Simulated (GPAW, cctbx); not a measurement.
# Bonding in TiCo as X-rays see it

Aim: compute the bonding part of the density of TiCo, find which reflections carry it, and see how it biases an ordinary refinement.

The structure was built from the caesium chloride structure type, with a starting volume within about 10 % of a database entry's, and then relaxed; it need not be the stable form. All numbers below are calculated.

### 1. Relax the structure

The density hangs on the geometry, so cell and atoms are relaxed first, with the symmetry held. The cutoff is set higher than for the density because stress converges slowly with plane waves.

Settings: GPAW 26.7.0, PBE, 570 eV, 7×7×7 k-points, Fermi–Dirac width 0.1 eV, spin-polarised, BFGS to 0.03 eV/Å.

```text
cell
1.0
     2.853298244    0.000000000    0.000000000
     0.000000000    2.853298244    0.000000000
     0.000000000    0.000000000    2.853298244
Ti Co
1 1
Direct
0.000000000 0.000000000 0.000000000
0.500000000 0.500000000 0.500000000
```

```console
$ OMP_NUM_THREADS=1 mpirun -n 4 gpaw python run.py > gpaw.log
```

```text
BFGS:    0      -15.470626        2.107964
BFGS:    1      -15.638085        1.310337
BFGS:    2      -15.764539        0.138611
BFGS:    3      -15.768837        0.012774
cell  2.9778 2.9778 2.9778  90.00 90.00 90.00
volume 26.406 A^3, largest force 0.000 eV/A, largest stress 0.16 GPa
```

The cell moved far, while the k-mesh and basis were chosen for the start, so the final shape may be somewhat biased.

After 3 steps the volume has changed by +13.7 % and the energy by -0.298 eV; the largest stress left is 0.16 GPa. It took 40 s on 4 cores of Arm Neoverse N1 (shared host), peak memory 0.74 GiB.

Relaxed structure: Pm-3m (no. 221), a = 2.9778 Å, b = 2.9778 Å, c = 2.9778 Å, α = 90.00°, β = 90.00°, γ = 90.00°.

```
atom  mult.    x    y    z
 Co1      1  1/2  1/2  1/2
 Ti1      1    0    0    0
```

### 2. Density and charge transfer

X-rays see the whole electron density, so the PAW density is rebuilt with its core regions. Subtracting spherical free atoms from the same code cancels the cores and leaves the deformation density Δρ, the part due to bonding.

Settings: PBE, 450 eV, 8×8×8 k-points, Fermi–Dirac width 0.1 eV, spin-polarised; primitive cell of 2 atoms.

```console
$ OMP_NUM_THREADS=1 mpirun -n 4 gpaw python run.py > gpaw.log
```

```text
|iter:   1|       0s |  -16.243238 | +0.14 |       |  +2.0049|
|iter:   2|       1s |  -15.737199 | -1.74 | -0.81 |  +1.9397|
|iter:   3|       1s |  -15.497314 | -1.99 | -0.97 |  +1.8011|
...
|iter:  12|       7s |  -15.532022c| -5.82 | -3.56 |  +0.8144|
|iter:  13|       8s |  -15.531814c| -5.87 | -3.75 |  +0.8101|
|iter:  14|       9s |  -15.531812c| -7.71c| -4.25c|  +0.8097|
```

```text
grid (30, 30, 30)  electrons 49.000  moved by bonding 0.426 e
deformation density beyond 0.5 A of the nuclei: max 0.290, min -0.317 e/A^3
atom        x       y       z   Voronoi charge  moment
Co1    0.5000  0.5000  0.5000     -0.197       0.89
Ti2    0.0000  0.0000  0.0000      0.197      -0.02
mean inner potential of superposed free atoms 26.970 V
total magnetic moment 0.810 muB
```

Deformation density in a plane through the shortest contact of the Co atom at the origin, in 0.01 e/Å³ (clipped at ±99); x from -1.6 to 4.2 Å, y from 2.4 down to -2.4 Å:

```text
  .  28   5   2  -1   1   .   .  -1   0   2   6   .   .   .   8
  . -12   1   2  -1  -5   1 -14  -8  -1   2   3   9   . -27  -1
  0  -2   1   2   1  -1  -3  -6  -4  -1   2   2   5   3  -3   0
  2   2   3   2   2   2   1   0  -1  -1  -1   1   2   2   2   3
  1   3   0  -3   1   5   2   2   0  -4  -7  -4  -2   0   2   2
 -1   2   1 -18   .  17   3   2   0  -6 -14   .  -3  -3   1   2
 -1   2   6   .   .   .   9   3   1  -2   .   .   .  -2   1   4
 -1   2   3   8   . -34  -1   2   0  -4  -2   . -11  -4   1   3
 -1   2   2   5   4  -4  -1   2   2  -1  -2  -5  -6  -2   1   2
 -1  -1   1   2   2   2   3   2   2   2   2   0  -1  -1  -1   0
 -3  -6  -4  -1   0   2   2  -1  -2   5   4   2   1  -2  -5  -5
 -5 -13   .  -3  -3   1   2  -5 -36  35   4   3   2  -3 -10   .
 -3   .   .   .  -3   1   4  14   .   .  25   5   2  -2   1   .
```

Atoms in or within 0.15 Å of the plane: Co (3.4, 2.4), Co (1.7, -2.4), Co (0.0, 0.0), Ti (2.6, 0.0), Ti (0.9, 2.4), Ti (-0.9, -2.4) Å. Dots mark points within about 0.45 Å of a nucleus; large values next to them are atomic features.

Co gains most (-0.20 e) and Ti loses most (+0.20 e), as electronegativity suggests. Along the shortest contact from the Co atom at the map's origin, Co–Ti at 2.58 Å, Δρ is +0.02 e/Å³ at the midpoint; the highest value on the line, +0.30, lies at the edge of the range, 0.5 Å from Co, and is an atomic rather than a bond feature: little piles up between the atoms. At the midpoints of other shortest contacts it is +0.03 (Co–Co, 2.98 Å) and -0.01 (Ti–Ti, 2.98 Å) e/Å³. Point values carry grid noise of about 0.01 e/Å³. The cell's moment is 0.81 μB; the largest inside an atomic sphere is 0.89 μB. The run needed 14 iterations, 16 s.

### 3. Structure factors

The Fourier components of Δρ, added to those of the free atoms, give the static X-ray structure factors; the Mott–Bethe relation turns them into the Fourier components V of the potential that fast electrons feel.

```text
static structure factors of the conventional cell: F in electrons, V (Mott-Bethe) in volts
   h  k  l      d  |F| table  |F| free   |F| DFT   change   |V| free  |V| DFT  change %
   0  1  0  2.9778     5.190     5.191     5.380    0.189     0.294    0.585     98.8
   0  1  1  2.1056    34.729    34.570    34.436   -0.135    11.105   11.209      0.9
   1  1  1  1.7192     4.568     4.484     4.477   -0.007     0.265    0.268      1.4
   0  2  0  1.4889    28.864    28.788    28.677   -0.110     7.778    7.820      0.5
   0  2  1  1.3317     4.011     3.954     3.935   -0.019     0.322    0.328      1.8
   1  2  1  1.2157    25.010    25.002    25.027    0.025     6.156    6.150     -0.1
   0  2  2  1.0528    22.294    22.318    22.336    0.018     5.134    5.130     -0.1
   1  2  2  0.9926     3.045     3.022     3.032    0.011     0.338    0.337     -0.5
   0  3  0  0.9926     3.045     3.022     2.959   -0.063     0.338    0.349      3.2
   0  3  1  0.9417    20.304    20.341    20.265   -0.077     4.411    4.423      0.3
```

The largest X-ray change is +0.19 e on 010, 3.6 % of |F|. For electrons V goes as (Z − F)/g², so a change of F counts against Z − F, which is small at low angle and wherever the atoms' terms cancel: |V| of 010 moves by +98.8 % (0.29 to 0.58 V) against +3.6 % in |F|. The last three rows still change by up to 0.08 e, so the effect has not died out in this range. The tabulated Hartree–Fock atoms differ from the free DFT atoms by up to 0.16 e, so the choice of reference atom matters too.

### 4. Which functional?

The same geometry is run with other functionals, to see whether the bonding signal is larger than the spread between approximations. Free atoms are LDA for LDA and PBE otherwise; meta-GGAs and hybrids keep PBE cores. Any other changed setting is in the row's label.

```
                    run  ΔF 010 (e)  ΔF 011 (e)  ΔF 020 (e)  q(Co) (e)  moved (e)   time
                    PBE      +0.189      -0.135      -0.110     -0.197      0.426   16 s
                    LDA      +0.205      -0.117      -0.104     -0.208      0.364   17 s
                 revPBE      +0.189      -0.134      -0.106     -0.197      0.435   16 s
                 r2SCAN      +0.209      -0.160      -0.130     -0.219      0.533   28 s
             PBE 300 eV      +0.189      -0.144      -0.114     -0.196      0.439   12 s
             PBE 650 eV      +0.190      -0.133      -0.109     -0.197      0.425   24 s
              PBE 3×3×3      +0.186      -0.115      -0.087     -0.193      0.396  9.1 s
PBE width 1.2 (unsound)      +0.078      -0.055      -0.028     -0.091      0.165   13 s
```

At the base's settings ΔF(010) spans +0.189 to +0.209 e, a spread of 11 % of the PBE value; over the three listed reflections the spread is at most 32 %, so the sign holds and the size hangs on the functional. The magnetic state differs between the runs (cell moments PBE 0.81, LDA 0.00, revPBE 0.84, r2SCAN 0.91, PBE 300 eV 0.81, PBE 650 eV 0.81, PBE 3×3×3 0.66 μB), and that enters the spread. The run marked unsound (smearing far too wide) misses ΔF(010) by 0.111 e. Times are from shared hosts.

### 5. Refining ordinary atoms against data with bonding

Routine crystallography fits spherical atoms. To see the bias, intensities are simulated from tabulated atoms plus the DFT change ΔF, so that bonding alone can misfit (894 reflections of the full sphere, merged to the counts below, to 0.5 Å, 1 % proportional noise plus counting noise, assumed isotropic U as listed, Δρ smeared by the mean U) and refined with cctbx over different ranges.

```csv
range,data,R1,GooF,U Co1 (true 0.009),U Ti1 (true 0.0097),largest shift (Å),"Δρ max, min (e/Å³)"
all data,39,0.0049,1.95,0.0090,0.0097,0.0000,"0.11, -0.27"
"low resolution, d > 0.84",12,0.0049,2.80,0.0090,0.0096,0.0000,"0.06, -0.09"
"high order, d < 0.75",25,0.0051,1.53,0.0090,0.0097,0.0000,"0.09, -0.20"
"occupancies free, d > 0.7",19,0.0047,2.34,0.0090,0.0095,0.0000,"0.08, -0.17"
```

With all data GooF is 1.95, so the misfit of spherical atoms stands above the noise; the top residual peak lies 0.00 Å from Co and 2.58 Å from Ti, on the atom. No U is off by more than 3 s.u. at low resolution. Symmetry fixes every coordinate, so the shifts are zero by construction. With Co1 held at 1 and the scale free, the other occupancies refine to Ti1 0.996(0.003), within three s.u. of full.

### 6. Answer

Bonding moves 0.43 e in the primitive cell of TiCo and changes the structure factors of the conventional cell in the table above by at most 0.19 e (010, 3.6 %). The shortest bond, Co–Ti, has Δρ = +0.02 e/Å³ at its midpoint. At the base's settings ΔF(010) spans +0.189 to +0.209 e, a spread of 11 % of the PBE value; over the three listed reflections the spread is at most 32 %, so the sign holds and the size hangs on the functional. With all data GooF is 1.95, so the misfit of spherical atoms stands above the noise. Limits: static density, frozen cores, no spin–orbit coupling; a ferromagnetic start is the only order tried, and the real ground state may be antiferromagnetic or insulating.

[Outputs are excerpts: Python notices, other lines and further rows are left out; steps that failed or that the build refused (PBEsol, TPSS) are not shown.]

[Logs are printed without paths, hosts, clocks, repeated set-up lines and the standing remarks that a program may print on its own settings, such as how far it seeks lower states.]
